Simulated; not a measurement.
# Quasiparticle gap of WSi2N4/WSi2N4 (MoSi2N4 type bilayer), part 2 of 3

Aim: the quasiparticle gap of WSi2N4/WSi2N4 (MoSi2N4 type bilayer), starting from PBEsol.

PBEsol, then G0W0 on it, plane waves, PAW. Known limits of the many-body steps: finite bands, screening cutoff and k mesh; no spin-orbit coupling in G0W0.

So far. Step 2 (Relaxing the structure): The program's warnings for this run: band table not solved further.

## (3) Bands along the symmetry lines

Levels along a band path and on the mesh show where this functional puts the band edges.

This step: DFT, PBEsol, plane waves, PAW; PAW set soft_1.

The cell differs from the one that the last finished run ended in (c 61.400 → 56.900 Å).

Contents of input.yaml:

```yaml
crystal:
  lattice:
    - [2.8825925047, 0.0, 0.0]
    - [-1.4412962523, 2.4963983378, 0.0]
    - [0.0, 0.0, 56.9]
  atoms:
    - { symbol: W, position: [0.0, 0.0, 0.4133203399] }
    - { symbol: "N", position: [0.3333333333, 0.6666666667, 0.4351404233] }
    - { symbol: "N", position: [0.3333333333, 0.6666666667, 0.3914787522] }
    - { symbol: Si, position: [0.3333333333, 0.6666666667, 0.4656037339] }
    - { symbol: Si, position: [0.3333333333, 0.6666666667, 0.3609861213] }
    - { symbol: "N", position: [0.6666666667, 0.3333333333, 0.4744589381] }
    - { symbol: "N", position: [0.6666666667, 0.3333333333, 0.352058323] }
    - { symbol: W, position: [0.6666666667, 0.3333333333, 0.5866796601] }
    - { symbol: "N", position: [0.3333333333, 0.6666666667, 0.6085212478] }
    - { symbol: "N", position: [0.3333333333, 0.6666666667, 0.5648595767] }
    - { symbol: Si, position: [0.3333333333, 0.6666666667, 0.6390138787] }
    - { symbol: Si, position: [0.3333333333, 0.6666666667, 0.5343962661] }
    - { symbol: "N", position: [0.0, 0.0, 0.647941677] }
    - { symbol: "N", position: [0.0, 0.0, 0.5255410619] }
  periodic: [true, true, false]
kpoints:
  mp_grid: { grid: [9, 9, 1] }
  band_path:
    path:
      - [0, 0, 0]
      - [0.5, 0, 0]
      - [0.3333333333333, 0.3333333333333, 0]
      - [0, 0, 0]
    npoints: 10
hamiltonian:
  xc: pbesol
  pseudopotentials: { kind: paw, paw: { folder: soft_1 }, xc_functional: pbe }
scf:
  occupations: { method: fermi_dirac, width: 0.02 }
  n_extra_bands: 8
output:
  eigenvalues: true
  forces: true
  stress: true
  write_density: true
  write_potential: true
  elf: true
  volumetric_format: npy
```

The run is started by

```sh
$ dft run input.yaml --threads 3 --pin off --max-ram 92160MiB --backend cuda --events-out ev --progress --plain --runs-dir out --devices 1 --max-vram 13GiB
```

Numbers of over 12 decimals in the logs are rounded to 6 here.

Output:

```text
[...]
GPUs: using 1 of 1 available (devices: 1).
[...]
GPU FFT provider: cuFFT
GPU libraries: cuBLAS 13.8.2, cuFFT 12.4.0, cuSOLVER 12.3.4
Crystal: 14 atoms, lattice volume = 409.458 Å³
Basis set: ecut = 420 eV, 7991 PW (Γ), exchange–correlation on 40×40×768 points (8 copies of the dense FFT grid, shifted against one another)
Bands: 50, of which v1, the nominal top of the filled ones, is band 42 counted from 1 (41 counted from 0)
Symmetry: 12 space group operations
[...]
k-points: 12 of 81
[...]
GPU buffer pool allocated for 153600 grid points (all kernels)
[...]
SCF iter   1: F=—  HF=-26058.045072 eV  |F-HF|=—  |Δ(HF+E_count)|=         —  Δρ=1.03e-1  dr2=4.73e1  ethr=3.10e-3  ⟨swp⟩=14.8  Hψ=4880  notcnv=0
[...]
SCF iter  12: F=-26044.110514 eV  HF=-26044.110514 eV  |F-HF|=6.98e-10  |Δ(HF+E_count)|=   2.27e-8  Δρ=1.45e-6  dr2=8.43e-9  ethr=1.19e-10  ⟨swp⟩=35.1  Hψ=8679  notcnv=0
SCF 1 converged in 12 iterations: F = -26044.110514 eV  dr2 = 8.43e-9
[...]
NSCF: frozen V_eff on 31 k-points
WARN: The output density's exchange-correlation potential varies sharply where the density is thin. Do not read a vacuum level from v_tot or v_xc, or from such a field of the output density. On a cell that repeats whose density bears no net charge and no dipole along the vacuum's axis use v_es (v_loc + v_h of the components); under efield.dipole_correction with no amplitude use v_es + v_field, which holds any externa [...]
SCF converged after 12 iterations
Free energy (F): -26044.110514 eV
[...]
Internal energy: -26044.110514 eV  (E = F + TS)
E sigma→0 (E₀):  -26044.110514 eV
Fermi energy:    -4.137130 eV
[...]
--- Forces (eV/Å), atoms counted from 1 ---
  atom   1  W     -0.00000000     0.00000000    -0.03249461
  atom   2  N      0.00000000    -0.00000000     0.00824105
  atom   3  N      0.00000000    -0.00000000    -0.02189990
  atom   4  Si     0.00000000    -0.00000000     0.00009042
  atom   5  Si     0.00000000    -0.00000000    -0.08654281
  atom   6  N      0.00000000     0.00000000     0.00445949
  atom   7  N     -0.00000000     0.00000000    -0.03773204
  atom   8  W      0.00000000    -0.00000000     0.03249461
  atom   9  N     -0.00000000     0.00000000     0.02189990
  atom  10  N     -0.00000000     0.00000000    -0.00824105
  atom  11  Si    -0.00000000     0.00000000     0.08654281
  atom  12  Si     0.00000000     0.00000000    -0.00009042
  atom  13  N      0.00000000    -0.00000000     0.03773204
  atom  14  N      0.00000000    -0.00000000    -0.00445949
  max |Σ_I F_I| component: 2.78e-17 eV/Å
--- 2D stress c σ (N/m, compression-positive) ---
        7.350151      -0.000000       0.000000
       -0.000000       7.350151       0.000000
        0.000000       0.000000       0.000000
  P = ½ c Tr σ = 7.3502 N/m
--- Band table (eV; the first three rows and the last of 12) ---
  k-point 0: bands = [... 38 lower, -8.0536, -7.5518, -5.2150, -5.1181, -2.2190, -2.2190, -2.2181, -2.2181, ... 4 higher]
  k-point 1: bands = [... 38 lower, -7.7860, -7.4905, -5.4900, -5.4519, -2.4551, -2.3645, -2.2160, -2.2150, ... 4 higher]
  k-point 2: bands = [... 38 lower, -7.9225, -7.5751, -6.3027, -6.2862, -2.2791, -2.2071, -2.1172, -2.1160, ... 4 higher]
  k-point 11: bands = [... 38 lower, -7.7708, -7.7708, -5.5304, -5.5304, -3.0887, -3.0887, -0.5249, -0.3327, ... 4 higher]
  ° read free of the cell's end (the report's vacuum.weakly_bound_levels)
```

Elapsed: 11 s, on 1 × NVIDIA H100 80GB HBM3 (shared by 6 runs) with 3 threads of AMD EPYC 7R13 (Zen 3), shared host; peak memory 1.1 GiB.

This step gave:

| Quantity | Value |
| --- | --- |
| filled bands | 42 |
| gap | 1.876 eV |
| valence top at | Γ |
| conduction bottom at | M |
| least direct gap | 2.442 eV |
| cell height | 56.90 Å |
| thickness between outer atoms | 16.84 Å |
| ionisation potential (top face) | 5.118 eV |
| electron affinity (top face) | 3.242 eV |

Over mesh and path the gap is 1.876 eV, from k = Γ to k = (0.500, 0.000, 0.000). The least direct gap found is 2.442 eV, at k = (0.333, 0.333, 0.000). On the 9×9×1 mesh alone the same run gives 2.000 eV, so that mesh misses an edge of PBEsol: 2.000 − 1.876 = +0.124 eV. The program's warnings for this run: xc potential rough in thin density.

The electronic bands at the labelled points (eV, zero at the top of the highest nominally filled band):

| point | band 39 | band 40 | band 41 | band 42 | band 43 | band 44 | band 45 | band 46 |
| --- | --- | --- | --- | --- | --- | --- | --- | --- |
| Γ | -2.94 | -2.43 | -0.10 | 0.00 | 2.90 | 2.90 | 2.90 | 2.90 |
| halfway | -2.81 | -2.45 | -1.36 | -1.34 | 2.91 | 2.96 | 3.07 | 3.07 |
| M | -2.44 | -2.23 | -1.41 | -1.37 | 1.88 | 2.17 | 2.48 | 2.78 |
| halfway | -2.53 | -2.44 | -0.94 | -0.92 | 3.00 | 3.01 | 3.25 | 3.56 |
| K | -2.65 | -2.65 | -0.41 | -0.41 | 2.03 | 2.03 | 4.59 | 4.79 |
| halfway | -2.80 | -2.56 | -1.52 | -1.51 | 2.89 | 2.96 | 3.47 | 3.47 |
| Γ | -2.94 | -2.43 | -0.10 | 0.00 | 2.90 | 2.90 | 2.90 | 2.90 |

ELF in the ca plane at fractional y = 0.667, with atoms of N and Si within 0.2 Å of it. It is the smooth field of the valence electrons, not physical close to the nuclei.

Ten even steps from '0' (0.00) to '9' (0.85), each cell a mean:
```
00000000000000000135788731122135312211378874
00000000000000000136788731122135312211378874
00000000000000000024688733466423246643378863
00000000000000000002465336888831388887335642
00000000000000000001222349954851584599432221
00000000000000000001222349943852583499432221
00000000000000000002455337988841388897335541
00000000000000000024688633577422247753368863
```
Columns run along c (16.0 Å, from fractional 0.22 to 0.50 of the cell), rows up along a (2.9 Å). Atoms in or near the plane, at fractional coordinates: N at (0.44, 0.33), N at (0.39, 0.33), Si at (0.47, 0.33), Si at (0.36, 0.33).

Electrostatic potential energy in the ca plane at fractional y = 0.667, with atoms of N and Si within 0.2 Å of it. With pseudopotentials it is smooth inside the atoms' cores, unlike the true potential.

Ten even steps from '0' (-45 eV) to '9' (0 eV), each cell a mean:
```
99999999999999999999987888998642478999887899
99999999999999999999987889998642468999888899
99999999999999999999876568888765578888756789
99999999999999999999851126733677763366211489
99999999999999999998722414300278720034142278
99999999999999999998712514300278720034152168
99999999999999999999741126622577752366211479
99999999999999999999875568888765678888655789
```
Columns run along c (16.0 Å, from fractional 0.22 to 0.50 of the cell; values clipped at the 3rd and 97th percentile), rows up along a (2.9 Å). Atoms in or near the plane, at fractional coordinates: N at (0.44, 0.33), N at (0.39, 0.33), Si at (0.47, 0.33), Si at (0.36, 0.33).

## (4) The quasiparticle correction

G0W0 replaces the xc potential by a self-energy built once from the orbitals of the start. Levels are corrected in the window of bands that the input names, at points of the mesh.

This step: G0W0 on PBEsol, plane waves, PAW; PAW set soft_1.

Edit input.yaml of step 3 so:

```diff
@@ -23,9 +23,2 @@
   mp_grid: { grid: [9, 9, 1] }
-  band_path:
-    path:
-      - [0, 0, 0]
-      - [0.5, 0, 0]
-      - [0.3333333333333, 0.3333333333333, 0]
-      - [0, 0, 0]
-    npoints: 10
 hamiltonian:
@@ -34,11 +27,9 @@
 scf:
-  occupations: { method: fermi_dirac, width: 0.02 }
-  n_extra_bands: 8
-output:
-  eigenvalues: true
-  forces: true
-  stress: true
-  write_density: true
-  write_potential: true
-  elf: true
-  volumetric_format: npy
+  occupations: { method: fixed }
+  convergence: { dr2_threshold: 1.0e-10 }
+gw:
+  n_empty_bands: 603
+  ecut_chi: 75.0
+  qp_bands: [v4, c4]
+  qp_kpoints: band_edges
+  screening: { model: contour_deformation }
```

Output:

```text
GPUs: using 1 of 1 available (devices: 1).
[...]
GPU FFT provider: cuFFT
GPU libraries: cuBLAS 13.8.2, cuFFT 12.4.0, cuSOLVER 12.3.4
Crystal: 14 atoms, lattice volume = 409.458 Å³
Basis set: ecut = 420 eV, 7991 PW (Γ)
Bands: 56, of which v1, the nominal top of the filled ones, is band 42 counted from 1 (41 counted from 0)
Symmetry: 12 space group operations
[...]
k-points: 12 of 81
[...]
GPU buffer pool allocated for 153600 grid points (all kernels)
[...]
SCF iter   1: F=—  HF=-26058.039480 eV  |F-HF|=—  |Δ(HF+E_count)|=         —  Δρ=1.03e-1  dr2=4.72e1  ethr=3.10e-3  ⟨swp⟩=7.6  Hψ=3997  notcnv=0  defer=136
[...]
SCF iter  14: F=-26044.110573 eV  HF=-26044.110573 eV  |F-HF|=1.06e-10  |Δ(HF+E_count)|=  2.62e-10  Δρ=1.45e-7  dr2=8.41e-11  ethr=1.00e-12  ⟨swp⟩=27.9  Hψ=5864  notcnv=0
SCF 1 converged in 14 iterations: F = -26044.110573 eV  dr2 = 8.41e-11
[...]
the band table was solved once the SCF had ended and its energy, with any forces and stress, was formed, with the checks that follow a solve (4205 applications of the Hamiltonian). They found nothing against the state; the energy, forces and stress were not computed again (output.eigenvalues in the input reference)
[...]
G₀W₀ screening: q 1/12
[... further progress lines ...]
[...]
SCF converged after 14 iterations
Free energy (F): -26044.110573 eV
[...]
Internal energy: -26044.110573 eV  (E = F + TS)
E sigma→0 (E₀):  -26044.110573 eV
Fermi energy:    -5.117776 eV
[...]
--- Band table (eV; the first three rows and the last of 12) ---
  k-point 0: bands = [... 38 lower, -8.0533, -7.5515, -5.2147, -5.1178, -2.2188, -2.2188, -2.2178, -2.2178, ... 10 higher]
  k-point 1: bands = [... 38 lower, -7.7858, -7.4903, -5.4898, -5.4516, -2.4549, -2.3643, -2.2158, -2.2148, ... 10 higher]
  k-point 2: bands = [... 38 lower, -7.9222, -7.5748, -6.3024, -6.2859, -2.2789, -2.2068, -2.1170, -2.1157, ... 10 higher]
  k-point 11: bands = [... 38 lower, -7.7706, -7.7706, -5.5302, -5.5302, -3.0884, -3.0884, -0.5246, -0.3325, ... 10 higher]
  ° read free of the cell's end (the report's vacuum.weakly_bound_levels)
--- G₀W₀: contour deformation, 6 samples at zero and on the imaginary axis and 2 off it, 81 q-points, 603 empty bands' worth ---
  eigenvalues of the whole cell's RPA ε∞ on this k-mesh (on a slab, of 1 + 4πα/V) = 1.2671, 3.5226, 3.5226; static W/v taken at q = 0 is 0.415171
  gw.qp_kpoints: band_edges: 9 of 12 stored k-points solved, in 1 pass; an edge of the gap read off the rows below is read off those points alone
    valence top: of the k-points left out ik 7 came nearest to being solved in a further pass, in band 42 (counted from 1, as in the quasiparticle table): it holds the edge there only if its correction is more favourable than any solved in that band by at least 1.344 eV; those differ by 0.213 eV
    conduction bottom: of the k-points left out ik 6 came nearest to being solved in a further pass, in band 43 (counted from 1, as in the quasiparticle table): it holds the edge there only if its correction is more favourable than any solved in that band by at least 0.928 eV; those differ by 0.146 eV
    ik  band        ε_KS         Σx   Σc(E_QP)       V_xc       Z   E_QP_lin       E_QP  E_QP is
     0    39     -8.0533   -22.2777     3.0807   -19.1085  0.7633    -8.1419    -8.1417  root
     0    40     -7.5515   -21.6171     3.5118   -17.7102  0.7717    -7.9488    -7.9466  root
     0    41     -5.2147   -20.6186     1.0509   -19.6018  0.7814    -5.1805    -5.1805  root
     0    42     -5.1178   -20.7904     1.1131   -19.7200  0.7816    -5.0751    -5.0750  root
     0    43     -2.2188   -15.1960    -3.7961   -19.9915  0.7750    -1.2034    -1.2194  root
     0    44     -2.2188   -15.1960    -3.7961   -19.9915  0.7750    -1.2034    -1.2194  root
     0    45     -2.2178   -15.1972    -3.7976   -19.9944  0.7750    -1.2023    -1.2183  root
     0    46     -2.2178   -15.1972    -3.7976   -19.9944  0.7750    -1.2023    -1.2183  root
     1    39     -7.7858   -21.8686     3.4693   -18.1018  0.7696    -8.0846    -8.0833  root
     1    40     -7.4903   -21.8487     3.5216   -17.9712  0.7719    -7.8480    -7.8462  root
     1    41     -5.4898   -20.7669     1.2911   -19.4808  0.7789    -5.4848    -5.4848  root
     1    42     -5.4516   -20.8036     1.3123   -19.4987  0.7792    -5.4442    -5.4442  root
     1    43     -2.4549   -14.1211    -3.8255   -18.8992  0.7847    -1.4890    -1.5022  root
     1    44     -2.3643   -14.3800    -3.8044   -19.1540  0.7823    -1.3805    -1.3947  root
     1    45     -2.2158   -15.3144    -3.8389   -20.1468  0.7755    -1.2067    -1.2225  root
     1    46     -2.2148   -15.3173    -3.8394   -20.1502  0.7755    -1.2055    -1.2213  root
     2    39     -7.9222   -21.5065     3.5415   -17.5621  0.7679    -8.3276    -8.3250  root
     2    40     -7.5748   -21.7378     3.5204   -17.8218  0.7704    -7.9727    -7.9704  root
     2    41     -6.3024   -20.3705     1.5598   -18.7492  0.7739    -6.3640    -6.3640  root
     2    42     -6.2859   -20.4014     1.5740   -18.7651  0.7741    -6.3483    -6.3483  root
     2    43     -2.2789   -14.2081    -3.9072   -19.0595  0.7837    -1.3210    -1.3348  root
     2    44     -2.2068   -14.3439    -3.8943   -19.1984  0.7820    -1.2320    -1.2467  root
     2    45     -2.1170   -15.6418    -4.0255   -20.6499  0.7762    -1.1186    -1.1345  root
     2    46     -2.1157   -15.6453    -4.0255   -20.6537  0.7762    -1.1171    -1.1329  root
     3    39     -7.8377   -21.2792     3.5342   -17.2550  0.7674    -8.3316    -8.3277  root
     3    40     -7.5011   -21.5952     3.5118   -17.6364  0.7700    -7.9511    -7.9481  root
     3    41     -6.7056   -20.0570     1.7485   -18.1772  0.7733    -6.8372    -6.8370  root
     3    42     -6.6380   -20.2460     1.8415   -18.2658  0.7739    -6.7770    -6.7767  root
     3    43     -2.3005    -9.2939    -4.2896   -14.5090  0.8057    -1.3633    -1.3751  root
     3    44     -2.1321    -9.6839    -4.3107   -14.9773  0.8009    -1.1348    -1.1495  root
     3    45     -2.1032   -11.1728    -4.2311   -16.3833  0.7937    -1.1086    -1.1239  root
     3    46     -2.0044   -12.0339    -4.2995   -17.2923  0.7910    -1.0308    -1.0456  root
     4    39     -7.6018   -21.3895     3.5707   -17.2963  0.7686    -8.1286    -8.1243  root
     4    40     -7.3680   -21.6362     3.5705   -17.5833  0.7705    -7.8539    -7.8504  root
     4    41     -6.5591   -20.0506     1.7697   -18.1328  0.7779    -6.7076    -6.7073  root
     4    42     -6.5146   -20.1353     1.8316   -18.1514  0.7783    -6.6672    -6.6669  root
     4    43     -3.1173    -8.1838    -4.1682   -13.2057  0.8141    -2.2546    -2.2636  root
     4    44     -2.8386    -8.4543    -4.2227   -13.5985  0.8099    -1.9056    -1.9171  root
     4    45     -2.5399    -8.2503    -4.2643   -13.4808  0.8084    -1.5606    -1.5736  root
     4    46     -2.2535    -8.5483    -4.4027   -13.9380  0.8069    -1.2525    -1.2665  root
[...]
10    43     -2.4336   -16.9230    -3.6903   -21.5234  0.7767    -1.5108    -1.5235  root
    10    44     -2.4291   -16.9463    -3.6878   -21.5459  0.7765    -1.5047    -1.5174  root
    10    45     -1.1150    -8.8136    -4.5619   -14.3353  0.7976    -0.1397    -0.1552  root
    10    46     -0.8536    -9.5436    -4.6384   -15.2263  0.7878     0.2120     0.1907  root
    11    39     -7.7706   -21.1727     3.4058   -17.1780  0.7685    -8.3651    -8.3594  root
    11    40     -7.7706   -21.1727     3.4058   -17.1780  0.7685    -8.3651    -8.3594  root
    11    41     -5.5302   -20.7333     1.1186   -19.6758  0.7820    -5.4690    -5.4690  root
    11    42     -5.5302   -20.7333     1.1186   -19.6758  0.7820    -5.4690    -5.4690  root
    11    43     -3.0884   -16.7209    -3.3233   -20.9096  0.7833    -2.2137    -2.2230  root
    11    44     -3.0884   -16.7209    -3.3233   -20.9096  0.7833    -2.2137    -2.2230  root
    11    45     -0.5246   -13.4988    -4.8853   -19.3263  0.7714     0.4392     0.4177  root
    11    46     -0.3325   -15.4149    -5.0203   -21.4194  0.7575     0.6804     0.6517  root
```

Elapsed: 1.8 min, on 1 × NVIDIA H100 80GB HBM3 (shared by 6 runs) with 3 threads; peak memory 3.1 GiB.

Numbers from this step:

| Item | Value |
| --- | --- |
| bands summed | 645 |
| plane waves in the screening matrix | 573 |
| q-points in the mesh | 81 |
| G0W0 gap over the corrected points | 2.811 eV |
| k of the valence top | 0, 0, 0 |
| k of the conduction bottom | 0, 0.4444, 0 |
| starting gap on the mesh | 2.000 eV |
| Z at the valence top | 0.7816 |
| Z at the conduction bottom | 0.8141 |
| least direct G0W0 gap over the corrected points | 3.246 eV |

Over 9 of 12 irreducible mesh points the G0W0 gap is 2.811 eV, from k = Γ to k = (0.000, 0.444, 0.000). The PBEsol gap of this run on the mesh is 2.000 eV. The two states that bound the G0W0 gap lie that far apart at the start, so the correction of the gap is 2.811 − 2.000 = +0.811 eV.

Labels follow the order of the start: v1 is the top filled band, c1 the lowest empty one; levels that stay degenerate share a row, the window can cut a multiplet, doubted levels are not marked in this list, bands outside the window were not corrected, and the list may be a part of the corrected levels. Levels before and after the correction, in eV, zero at the valence-band top of each column:

|  | conduction bottom | valence top |
| --- | --- | --- |
| Kohn-Sham | 2.00 | 0.00 |
| G0W0 | 2.81 | 0.00 |

|  | level | occupation | energy (eV) |
| --- | --- | --- | --- |
| Kohn-Sham | Γ v3 | 2 | -2.434 |
| Kohn-Sham | Γ v2 | 2 | -0.097 |
| Kohn-Sham | Γ v1 | 2 | 0.000 |
| Kohn-Sham | Γ c1-c3 | 0 | 2.899 |
| Kohn-Sham | (0 0.444 0) v3 | 2 | -2.250 |
| Kohn-Sham | (0 0.444 0) v2 | 2 | -1.441 |
| Kohn-Sham | (0 0.444 0) v1 | 2 | -1.397 |
| Kohn-Sham | (0 0.444 0) c1 | 0 | 2.000 |
| Kohn-Sham | (0 0.444 0) c2 | 0 | 2.279 |
| Kohn-Sham | (0 0.444 0) c3 | 0 | 2.578 |
| G0W0 | Γ v3 | 2 | -2.872 |
| G0W0 | Γ v2 | 2 | -0.105 |
| G0W0 | Γ v1 | 2 | 0.000 |
| G0W0 | Γ c1-c3 | 0 | 3.856 |
| G0W0 | (0 0.444 0) v3 | 2 | -2.775 |
| G0W0 | (0 0.444 0) v2 | 2 | -1.632 |
| G0W0 | (0 0.444 0) v1 | 2 | -1.592 |
| G0W0 | (0 0.444 0) c1 | 0 | 2.811 |
| G0W0 | (0 0.444 0) c2 | 0 | 3.158 |
| G0W0 | (0 0.444 0) c3 | 0 | 3.501 |

The parts of the quasiparticle energy for the two states that bound the G0W0 gap, in eV on the run's own scale (QP = start + Σx + Σc − Vxc, with Σc at the quasiparticle energy):

| edge | k | band | start | Σx | Σc | Vxc | Z | QP |
| --- | --- | --- | --- | --- | --- | --- | --- | --- |
| valence top | Γ | 42 | −5.118 | −20.790 | 1.113 | −19.720 | 0.782 | −5.075 |
| conduction bottom | (0.000, 0.444, 0.000) | 43 | −3.117 | −8.184 | −4.168 | −13.206 | 0.814 | −2.264 |

[end of part 2 of 3]

[Paths, hosts, dates, memory and timing lines, banners, echoed tables and standing remarks are left out of the program output.]

[Logs are printed without paths, hosts, clocks, repeated set-up lines and the standing remarks that a program may print on its own settings, such as how far it seeks lower states.]

[Runs of the session that timed out or met a known fault of the program may be left out.]

[Cells called generated may have been cut or substituted from an entry of the Crystallography Open Database or the Materials Project.]

[Hosts, paths, dates, database ids (printed as entryN), source tags and the programs' standing remarks are cut or masked in the printed files.]
